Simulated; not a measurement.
## Lattice dynamics of RbLuSeS (built on the sites of a database entry of RbLuS2)

Aim: the vibrations of RbLuSeS (built on the sites of a database entry of RbLuS2), their spectra, and whether the structure is stable.

Program: an electronic-structure code. Level of theory: DFT LDA, scalar-relativistic, plane waves, PAW. Results are calculated unless marked as measured.

The structure was built from a prototype and need not be the compound's stable phase.

### 1. Starting point

Symmetry: R3m, No. 160, trigonal system. Conventional cell: a = 4.022 Å, b = 4.022 Å, c = 23.014 Å, α = 90.00°, β = 90.00°, γ = 120.00°. Nearest to Rb lie 3 Se at 3.32 Å and 3 S at 3.32 Å. Nearest to Lu lie 3 S at 2.75 Å and 3 Se at 2.75 Å. Nearest to Se lie 3 Lu at 2.75 Å and 3 Rb at 3.32 Å. Nearest to S lie 3 Lu at 2.75 Å and 3 Rb at 3.32 Å. Farther neighbours and most contacts between anions are not listed.

As a file:

```cif
data_structure
_symmetry_space_group_name_H-M 'R3m:H'
_symmetry_Int_Tables_number 160
_cell_length_a 4.0218
_cell_length_b 4.0218
_cell_length_c 23.0142
_cell_angle_alpha 90.000
_cell_angle_beta 90.000
_cell_angle_gamma 120.000
_cell_volume 322.38
loop_
_atom_site_label
_atom_site_type_symbol
_atom_site_symmetry_multiplicity
_atom_site_Wyckoff_symbol
_atom_site_fract_x
_atom_site_fract_y
_atom_site_fract_z
_atom_site_occupancy
Rb1 Rb 3 a 0.00000 0.00000 0.00000 1
Lu1 Lu 3 a 0.33333 0.66667 0.16667 1
Se1 Se 3 a 0.00000 0.00000 0.23030 1
S1 S 3 a 0.66667 0.33333 0.10303 1
```

### 2. Rough relaxation

A rough relaxation comes first, because large forces or stress need no tight tolerances yet.

input.yaml

```yaml
crystal:
  lattice:
    - [2.0109, 1.16099, 7.67141]
    - [-2.0109, 1.16099, 7.67141]
    - [0.0, -2.32199, 7.67141]
  atoms:
    - { symbol: Rb, position: [0.0, 0.0, 0.0] }
    - { symbol: Lu, position: [0.5, 0.5, 0.5] }
    - { symbol: Se, position: [0.2303, 0.2303, 0.2303] }
    - { symbol: S, position: [0.7697, 0.7697, 0.7697] }
kpoints:
  mp_grid: { grid: [6, 6, 6] }
hamiltonian:
  xc: lda
scf:
  occupations: { method: gaussian, width: 0.1 }
output:
  forces: true
  stress: true
  eigenvalues: true
relax:
  adjacent_minimum: "off"
  f_tol: 0.05
  max_steps: 80
  cell: { stress_tol: 0.5 }
```

On the command line:

```console
> dft run input.yaml --threads 8 --pin off --max-ram 14336MiB --backend cpu --events-out ev --progress --plain --runs-dir out
```

Numbers of over 12 decimals in the logs are rounded to 6 here.

The program printed:

```text
The last accepted step is kept in <dir> (removed where the run ends without a failure and the disk answers)
[...]
cell:  # Å, volume = 103.8627 Å³
    - [1.987849, 1.147684, 7.587563]
    - [-1.987849, 1.147684, 7.587563]
    - [-5.3722703160394604e-18, -2.295372, 7.587562]
  atoms:
    - { symbol: Rb, position: [0.00187859, 0.00187859, 0.00187859] }
    - { symbol: Lu, position: [0.496768, 0.496768, 0.496768] }
    - { symbol: Se, position: [0.231837, 0.231837, 0.231837] }
    - { symbol: S, position: [0.769517, 0.769517, 0.769517] }
[key lines of the parts left out:]
SCF converged after 5 iterations
Free energy (F): -23923.751070 eV
Fermi energy:    9.007651 eV
P = ⅓ Tr σ = -0.4081 GPa (-4.081 kbar)
```

Run time: 6.1 s. Hardware: 8 threads of Intel Xeon Platinum 8488C (Sapphire Rapids), shared host; peak memory 0.63 GiB; 41 s of CPU time.

The steps of the relaxation:

```tsv
step	energy less that of the first step (eV)	largest force component (eV/Å)	pressure (GPa)	volume (Å³)
1	0.0000	1.0075	-1.75	107.46
2	0.0227	1.4717	0.37	102.76
3	-0.0761	0.0296	-0.41	103.86
4*	-0.0756	0.0296	-0.41	103.86
```

Relaxation steps marked * repeat the geometry before them on a plane-wave basis chosen anew for their cell, so energy and pressure can jump there. Relaxation step 2 was tried and not accepted.

The run keeps the 6 symmetry operations that it works with, so distortions that break them were not tested.

```tsv
conventional cell, symmetrised	before	after	change
a (Å)	4.022	3.976	-1.1 %
b (Å)	4.022	3.976	-1.1 %
c (Å)	23.014	22.763	-1.1 %
volume (Å³/atom)	26.86	25.97	-3.3 %
```

The atoms that moved most (Å, as changes of fractional coordinates times the final cell):

```tsv
atom	dx	dy	dz	length
Lu2	0.000	0.000	-0.074	0.074
Rb1	0.000	0.000	0.043	0.043
Se3	0.000	0.000	0.035	0.035
```

The relaxed structure:

```cif
data_structure
_symmetry_space_group_name_H-M 'P 1'
_symmetry_Int_Tables_number 1
_cell_length_a 7.9272
_cell_length_b 7.9272
_cell_length_c 7.9272
_cell_angle_alpha 29.046
_cell_angle_beta 29.046
_cell_angle_gamma 29.046
_cell_volume 103.86
loop_
_atom_site_label
_atom_site_type_symbol
_atom_site_fract_x
_atom_site_fract_y
_atom_site_fract_z
_atom_site_occupancy
Rb1 Rb 0.00188 0.00188 0.00188 1
Lu2 Lu 0.49677 0.49677 0.49677 1
Se3 Se 0.23184 0.23184 0.23184 1
S4 S 0.76952 0.76952 0.76952 1
```

Numbers from this step:

| Item | Value |
| --- | --- |
| pressure | -0.4081 GPa |
| gap on the k-mesh | 1.664 eV |
| volume per atom | 25.97 Å³ |
| direct gap on mesh | 2.563 eV |

In this step the volume went from 26.86 to 25.97 Å³/atom.

### 3. Relaxation

The cell and atoms are relaxed, since residual forces and stress would shift the frequencies.

input.yaml

```yaml
crystal:
  lattice:
    - [1.9878490426, 1.1476835314, 7.5875626214]
    - [-1.9878490426, 1.1476835314, 7.5875626214]
    - [0.0, -2.2953720082, 7.5875618733]
  atoms:
    - { symbol: Rb, position: [0.0018785924, 0.0018785924, 0.0018785924] }
    - { symbol: Lu, position: [0.4967681295, 0.4967681295, 0.4967681295] }
    - { symbol: Se, position: [0.2318366573, 0.2318366573, 0.2318366573] }
    - { symbol: S, position: [0.7695166208, 0.7695166208, 0.7695166208] }
kpoints:
  mp_grid: { grid: [9, 9, 9] }
hamiltonian:
  xc: lda
scf:
  occupations: { method: gaussian, width: 0.02 }
output:
  forces: true
  stress: true
  eigenvalues: true
  write_density: true
  write_potential: true
  elf: true
  volumetric_format: npy
relax:
  adjacent_minimum: "off"
  f_tol: 0.005
  max_steps: 80
  cell: { stress_tol: 0.05 }
```

The program printed:

```text
[...]
Crystal: 4 atoms, lattice volume = 103.863 Å³
Basis set: ecut = 420 eV, 2035 PW (Γ), FFT grids on a1−a2, a2, −a2+a3
Bands: 34, of which v1, the nominal top of the filled ones, is band 28 counted from 1 (27 counted from 0)
Symmetry: 6 space group operations
[...]
k-points: 85 of 729 (time reversal used)
[...]
SCF iter   1: F=—  HF=-23923.765944 eV  |F-HF|=—  |Δ(HF+E_count)|=         —  Δρ=5.46e-3  dr2=3.71e-2  ethr=1.77e-3  ⟨swp⟩=7.4  Hψ=14636  notcnv=0
[...]
SCF iter   8: F=-23923.754547 eV  HF=-23923.754547 eV  |F-HF|=3.35e-10  |Δ(HF+E_count)|=   4.97e-7  Δρ=7.39e-6  dr2=6.27e-8  ethr=1.79e-10  ⟨swp⟩=18.4  Hψ=35489  notcnv=0
SCF 1 converged in 8 iterations: F = -23923.754547 eV  dr2 = 6.27e-8
[...]
relax step   1: F+E_penalty+E_count = -23923.75454661 eV  Δ(F+E_penalty+E_count) = +0.000e0 eV  max|allowed force component| = 3.056e-2 eV/Å  Δτ_max = 0.0000 Å  P = -0.427 GPa  Ω = 103.863 Å³  (8 SCF iters, dr2 threshold 1.00e-7 eV, accepted)
Crystal: 4 atoms, lattice volume = 102.760 Å³
[...]
SCF iter   6: F=-23923.756160 eV  HF=-23923.756160 eV  |F-HF|=2.28e-7  |Δ(HF+E_count)|=   8.11e-7  Δρ=1.41e-5  dr2=3.95e-7  ethr=7.14e-10  ⟨swp⟩=16.5  Hψ=37668  notcnv=0
SCF 2 converged in 6 iterations: F = -23923.756160 eV  dr2 = 3.95e-7
relax step   2: F+E_penalty+E_count = -23923.75615983 eV  Δ(F+E_penalty+E_count) = -1.613e-3 eV  max|allowed force component| = 2.646e-2 eV/Å  Δτ_max = 0.0063 Å  P = +0.132 GPa  Ω = 102.760 Å³  energy of the carried Pulay correction = +1.526e-4 eV  (6 SCF iters, dr2 threshold 4.00e-7 eV, accepted)
Crystal: 4 atoms, lattice volume = 102.964 Å³
[...]
SCF iter   6: F=-23923.756259 eV  HF=-23923.756259 eV  |F-HF|=3.19e-9  |Δ(HF+E_count)|=   3.07e-8  Δρ=2.54e-6  dr2=7.49e-9  ethr=6.19e-11  ⟨swp⟩=12.3  Hψ=27121  notcnv=0
SCF 3 converged in 6 iterations: F = -23923.756259 eV  dr2 = 7.49e-9
relax step   3: F+E_penalty+E_count = -23923.75625909 eV  Δ(F+E_penalty+E_count) = -9.926e-5 eV  max|allowed force component| = 1.205e-2 eV/Å  Δτ_max = 0.0023 Å  P = -0.015 GPa  Ω = 102.964 Å³  energy of the carried Pulay correction = +1.242e-4 eV  (6 SCF iters, dr2 threshold 6.21e-8 eV, accepted)
[...]
relax step   4: F+E_penalty+E_count = -23923.75626672 eV  Δ(F+E_penalty+E_count) = -7.626e-6 eV  max|allowed force component| = 3.099e-3 eV/Å  Δτ_max = 0.0016 Å  P = -0.003 GPa  Ω = 102.982 Å³  energy of the carried Pulay correction = +1.218e-4 eV  (6 SCF iters, dr2 threshold 9.07e-9 eV, accepted)
[...]
SCF iter   6: F=-23923.756146 eV  HF=-23923.756146 eV  |F-HF|=1.46e-11  |Δ(HF+E_count)|=  7.28e-12  Δρ=7.69e-8  dr2=1.05e-11  ethr=1.00e-12  ⟨swp⟩=9.2  Hψ=20793  notcnv=0
SCF 5 converged in 6 iterations: F = -23923.756146 eV  dr2 = 1.05e-11
relax step   5: F+E_penalty+E_count = -23923.75614568 eV  Δ(F+E_penalty+E_count) = +1.210e-4 eV  max|allowed force component| = 3.117e-3 eV/Å  Δτ_max = 0.0000 Å  P = -0.004 GPa  Ω = 102.982 Å³  stress off target by 9.39e-3 GPa  SCF on the basis re-selected at this cell (its energy is not comparable with the rows above)  (6 SCF iters)
[...]
SCF converged after 6 iterations
Free energy (F): -23923.756146 eV
[...]
Internal energy: -23923.756146 eV  (E = F + TS)
E sigma→0 (E₀):  -23923.756146 eV
Fermi energy:    9.128874 eV
[...]
--- Forces (eV/Å), atoms counted from 1 ---
  atom   1  Rb     0.00000000    -0.00000000     0.00009191
  atom   2  Lu     0.00000000    -0.00000000     0.00046197
  atom   3  Se     0.00000000    -0.00000000     0.00255935
  atom   4  S      0.00000000     0.00000000    -0.00311810
  max |Σ_I F_I| component: 4.86e-6 eV/Å
--- Stress (GPa, compression-positive) ---
       -0.009385       0.000000       0.000000
        0.000000      -0.009385      -0.000000
        0.000000      -0.000000       0.007783
  P = ⅓ Tr σ = -0.0037 GPa (-0.037 kbar)
--- Band table (eV; the first three rows and the last of 85) ---
  k-point 0: bands = [... 24 lower, 6.2454, 7.8432, 8.3005, 8.3005, 10.9005, 11.4788, 11.4788, 11.5005, ... 2 higher]
  k-point 1: bands = [... 24 lower, 6.2884, 7.5601, 7.8618, 8.1018, 11.1515, 11.3376, 11.7817, 12.1040, ... 2 higher]
  k-point 2: bands = [... 24 lower, 6.3801, 6.5124, 7.7008, 7.7220, 10.9070, 11.8548, 12.3928, 12.7151, ... 2 higher]
  k-point 84: bands = [... 24 lower, 6.3207, 7.2354, 7.6749, 8.0239, 11.1597, 11.8113, 11.9272, 12.3930, ... 2 higher]
--- Relaxed structure (4 steps of the walk, 4 accepted, 1 SCFs on fresh bases) ---
[...]
cell:  # Å, volume = 102.9818 Å³
    - [1.979416, 1.142814, 7.587449]
    - [-1.979416, 1.142814, 7.587449]
    - [0, -2.285634, 7.587448]
  atoms:
    - { symbol: Rb, position: [0.0022006, 0.0022006, 0.0022006] }
    - { symbol: Lu, position: [0.496726, 0.496726, 0.496726] }
    - { symbol: Se, position: [0.231866, 0.231866, 0.231866] }
    - { symbol: S, position: [0.769208, 0.769208, 0.769208] }
```

Run time: 20 s. Hardware: 8 threads; peak memory 0.75 GiB; 2.5 min of CPU time.

Relaxation path:

```tsv
step	energy less that of the first step (eV)	largest force component (eV/Å)	pressure (GPa)	volume (Å³)
1	0.0000	0.0306	-0.43	103.86
2	-0.0016	0.0265	0.13	102.76
3	-0.0017	0.0120	-0.01	102.96
4	-0.0017	0.0031	0.00	102.98
5*	-0.0016	0.0031	0.00	102.98
```

Relaxation steps marked * repeat the geometry before them on a plane-wave basis chosen anew for their cell, so energy and pressure can jump there.

The run keeps the 6 symmetry operations that it works with, so distortions that break them were not tested.

```tsv
conventional cell, symmetrised	before	after	change
a (Å)	3.976	3.959	-0.4 %
b (Å)	3.976	3.959	-0.4 %
c (Å)	22.763	22.762	-0.0 %
volume (Å³/atom)	25.97	25.75	-0.8 %
```

Numbers from this step:

```
pressure           : -0.003663 GPa
gap on the k-mesh  : 1.657 eV
volume per atom    : 25.75 Å³
direct gap on mesh : 2.547 eV
```

Electrostatic potential energy in the ac plane of the conventional cell at fractional y = 0.000, with atoms of Rb and Lu and Se and S within 0.2 Å of it. With pseudopotentials it is smooth inside the atoms' cores, unlike the true potential.

Ten even steps from '_' (-40 eV) to '@' (13 eV), each cell a mean:
```
::::==##@@@@@@@@@@@@%%**--::
@@@@@@@@@@@@@@@@@@@@@@@@@@@@
@@@@@@@@@@@@@@@@@@@@@@@@@@@@
@@@@@@@@@@%%%%%%%%%%@@@@@@@@
**##%%@@@@%%%%%%%%%%@@%%##**
--::--##@@@@@@@@@@@@@@**::::
####%%@@@@@@@@@@@@@@@@@@%%##
@@@@@@@@@@%%%%%%%%@@@@@@@@@@
@@@@@@@@@@@@@@%%@@@@@@@@@@@@
@@@@@@@@@@@@@@@@@@@@@@@@@@@@
%%%%@@@@@@@@@@@@@@@@@@@@@@%%
__..::**%%@@@@@@@@@@##==..__
__..--**%%@@@@@@@@@@%%++::__
%%%%@@@@@@@@@@@@@@@@@@@@@@%%
@@@@@@@@@@@@@@@@@@@@@@@@@@@@
@@@@@@@@@@%%%%%%%%@@@@@@@@@@
@@@@@@@@@@@@%%%%@@@@@@@@@@@@
######%%@@@@@@@@@@@@@@%%####
####++##@@@@@@@@@@@@%%****##
##%%%%@@@@%%%%%%%%%%@@@@%%%%
@@@@@@@@@@%%%%%%%%%%@@@@@@@@
@@@@@@@@@@@@@@@@@@@@@@@@@@@@
%%%%@@@@@@@@@@@@@@@@@@@@%%%%
____::##%%@@@@@@@@@@%%++..__
```
Columns run along a (4.0 Å; values clipped at the 3rd and 97th percentile), rows up along c (22.8 Å), edges of the conventional cell, whose origin can differ from the input's. Atoms in or near the plane, at fractional coordinates: Rb at (0.00, 0.00), Lu at (0.00, 0.50), Se at (0.00, 0.23), S at (0.00, 0.77).

Valence density in the ac plane of the conventional cell at fractional y = 0.000, with atoms of Rb and Lu and Se and S within 0.2 Å of it. It is the smooth field of the valence electrons, not physical close to the nuclei.

Ten steps, logarithmic in the rise over the least value, from '_' (0 e/Å³) to '@' (23 e/Å³), each cell a mean:
```
====--::..__________..::--==
____________......__________
________......::....________
__________..........________
::::::................::::::
::----::..________..::------
::::....______________..::::
__________........__________
____________......__________
____________......__________
....__................____..
@@%%++::..............==**%%
@@%%++::..............--**%%
..______..............______
____________________________
__________........__________
____________....____________
++==::....__________..::--++
@@%%++::....______..::--**@@
::::....................::::
__________..........________
________............________
......__________________....
======::..__________..--====
```
Columns run along a (4.0 Å), rows up along c (22.8 Å), edges of the conventional cell, whose origin can differ from the input's. Atoms in or near the plane, at fractional coordinates: Rb at (0.00, 0.00), Lu at (0.00, 0.50), Se at (0.00, 0.23), S at (0.00, 0.77).

ELF in the ac plane of the conventional cell at fractional y = 0.000, with atoms of Rb and Lu and Se and S within 0.2 Å of it. It is the smooth field of the valence electrons, not physical close to the nuclei.

Values, 24 rows by 14 columns, each cell a mean:
```
0.66 0.73 0.74 0.59 0.31 0.12 0.09 0.10 0.08 0.17 0.44 0.68 0.76 0.70
0.19 0.16 0.14 0.17 0.31 0.48 0.60 0.63 0.56 0.41 0.23 0.13 0.14 0.17
0.04 0.07 0.17 0.37 0.56 0.67 0.72 0.73 0.71 0.64 0.49 0.26 0.11 0.05
0.19 0.17 0.15 0.14 0.17 0.20 0.23 0.24 0.22 0.19 0.15 0.14 0.16 0.18
0.71 0.73 0.69 0.54 0.30 0.13 0.08 0.08 0.10 0.19 0.41 0.61 0.71 0.72
0.27 0.52 0.79 0.84 0.71 0.42 0.15 0.09 0.24 0.55 0.78 0.84 0.71 0.39
0.81 0.79 0.70 0.53 0.32 0.16 0.08 0.07 0.10 0.21 0.41 0.62 0.75 0.81
0.21 0.16 0.10 0.09 0.21 0.39 0.52 0.56 0.48 0.31 0.13 0.07 0.12 0.19
0.01 0.01 0.02 0.06 0.14 0.23 0.31 0.33 0.28 0.20 0.09 0.04 0.02 0.01
0.05 0.07 0.13 0.24 0.35 0.42 0.45 0.45 0.44 0.39 0.31 0.19 0.10 0.06
0.11 0.11 0.16 0.33 0.55 0.68 0.72 0.72 0.70 0.63 0.46 0.25 0.14 0.11
0.75 0.72 0.58 0.29 0.16 0.25 0.36 0.38 0.32 0.22 0.19 0.43 0.65 0.74
0.75 0.71 0.56 0.29 0.18 0.29 0.41 0.44 0.37 0.23 0.18 0.40 0.64 0.74
0.10 0.10 0.15 0.30 0.52 0.66 0.72 0.74 0.71 0.63 0.42 0.21 0.11 0.10
0.03 0.04 0.08 0.14 0.20 0.25 0.27 0.28 0.27 0.23 0.18 0.11 0.06 0.04
0.02 0.01 0.02 0.07 0.20 0.36 0.47 0.49 0.43 0.30 0.14 0.05 0.02 0.01
0.42 0.35 0.23 0.12 0.14 0.25 0.37 0.40 0.33 0.22 0.13 0.17 0.28 0.39
0.73 0.76 0.77 0.68 0.49 0.26 0.10 0.06 0.16 0.36 0.58 0.72 0.77 0.74
0.34 0.52 0.73 0.78 0.70 0.46 0.19 0.11 0.28 0.58 0.76 0.78 0.66 0.42
0.66 0.65 0.60 0.46 0.27 0.14 0.09 0.08 0.09 0.17 0.35 0.53 0.63 0.66
0.15 0.14 0.13 0.14 0.18 0.22 0.25 0.26 0.24 0.21 0.17 0.13 0.13 0.14
0.03 0.05 0.12 0.30 0.53 0.68 0.74 0.75 0.72 0.63 0.44 0.22 0.09 0.04
0.41 0.36 0.27 0.17 0.19 0.31 0.45 0.49 0.40 0.26 0.17 0.21 0.31 0.39
0.46 0.65 0.81 0.75 0.45 0.15 0.04 0.03 0.07 0.25 0.60 0.80 0.77 0.55
```
Columns run along a (4.0 Å), rows up along c (22.8 Å), edges of the conventional cell, whose origin can differ from the input's. Atoms in or near the plane, at fractional coordinates: Rb at (0.00, 0.00), Lu at (0.00, 0.50), Se at (0.00, 0.23), S at (0.00, 0.77).

In this step the volume went from 25.97 to 25.75 Å³/atom.

### 4. Relaxing to small forces for the phonons

Phonons need a cell at rest on their own settings, so the relaxation is repeated with tight tolerances on forces and stress, using the mesh and the filling of the phonon run that follows.

input.yaml

```yaml
crystal:
  lattice:
    - [1.9794155478, 1.1428144509, 7.5874485395]
    - [-1.9794155478, 1.1428144509, 7.5874485395]
    - [0.0, -2.2856338473, 7.5874477946]
  atoms:
    - { symbol: Rb, position: [0.0022006027, 0.0022006027, 0.0022006027] }
    - { symbol: Lu, position: [0.4967255422, 0.4967255422, 0.4967255422] }
    - { symbol: Se, position: [0.2318660875, 0.2318660875, 0.2318660875] }
    - { symbol: S, position: [0.7692077676, 0.7692077676, 0.7692077676] }
kpoints:
  mp_grid: { grid: [9, 9, 9] }
hamiltonian:
  xc: lda
scf:
  occupations: { method: fixed }
output:
  forces: true
  stress: true
  eigenvalues: true
relax:
  adjacent_minimum: "off"
  f_tol: 0.001
  max_steps: 60
  cell: { stress_tol: 0.01 }
```

The program printed:

```text
[...]
Crystal: 4 atoms, lattice volume = 102.982 Å³
Basis set: ecut = 420 eV, 2035 PW (Γ), FFT grids on a1−a3, a2−a3, a3
Bands: 34, of which v1, the nominal top of the filled ones, is band 28 counted from 1 (27 counted from 0)
Symmetry: 6 space group operations
[...]
k-points: 85 of 729 (time reversal used)
[...]
--- Relaxed structure (3 steps of the walk, 2 accepted, 1 SCFs on fresh bases) ---
[...]
cell:  # Å, volume = 102.9680 Å³
    - [1.979181, 1.142679, 7.588233]
    - [-1.979181, 1.142679, 7.588233]
    - [0, -2.285363, 7.588232]
  atoms:
    - { symbol: Rb, position: [0.00220172, 0.00220172, 0.00220172] }
    - { symbol: Lu, position: [0.496727, 0.496727, 0.496727] }
    - { symbol: Se, position: [0.231881, 0.231881, 0.231881] }
    - { symbol: S, position: [0.769190, 0.769190, 0.769190] }
[key lines of the parts left out:]
SCF converged after 7 iterations
Free energy (F): -23923.756148 eV
Fermi energy:    8.302804 eV
P = ⅓ Tr σ = -0.0022 GPa (-0.022 kbar)
```

Wall time 14 s (8 threads); peak memory 0.73 GiB; 1.7 min of CPU time.

Little changed from the start: no atom moved by 0.005 Å and no cell edge by 0.1 %.

This step gave:

```yaml
pressure: -0.002227 GPa
gap_on_the_k_mesh: 1.656 eV
volume_per_atom: 25.74 Å³
direct_gap_on_mesh: 2.546 eV
```

The largest force component left is 0.14 meV/Å and the pressure is -0.002 GPa, within the tolerances set. The cell now holds 25.74 Å³/atom.

[end of part 1 of 2]

[Logs are printed without paths, hosts, clocks, repeated set-up lines and the standing remarks that a program may print on its own settings, such as how far it seeks lower states.]

[Hosts, paths, dates, database ids (printed as entryN), source tags and the programs' standing remarks are cut or masked in the printed files.]
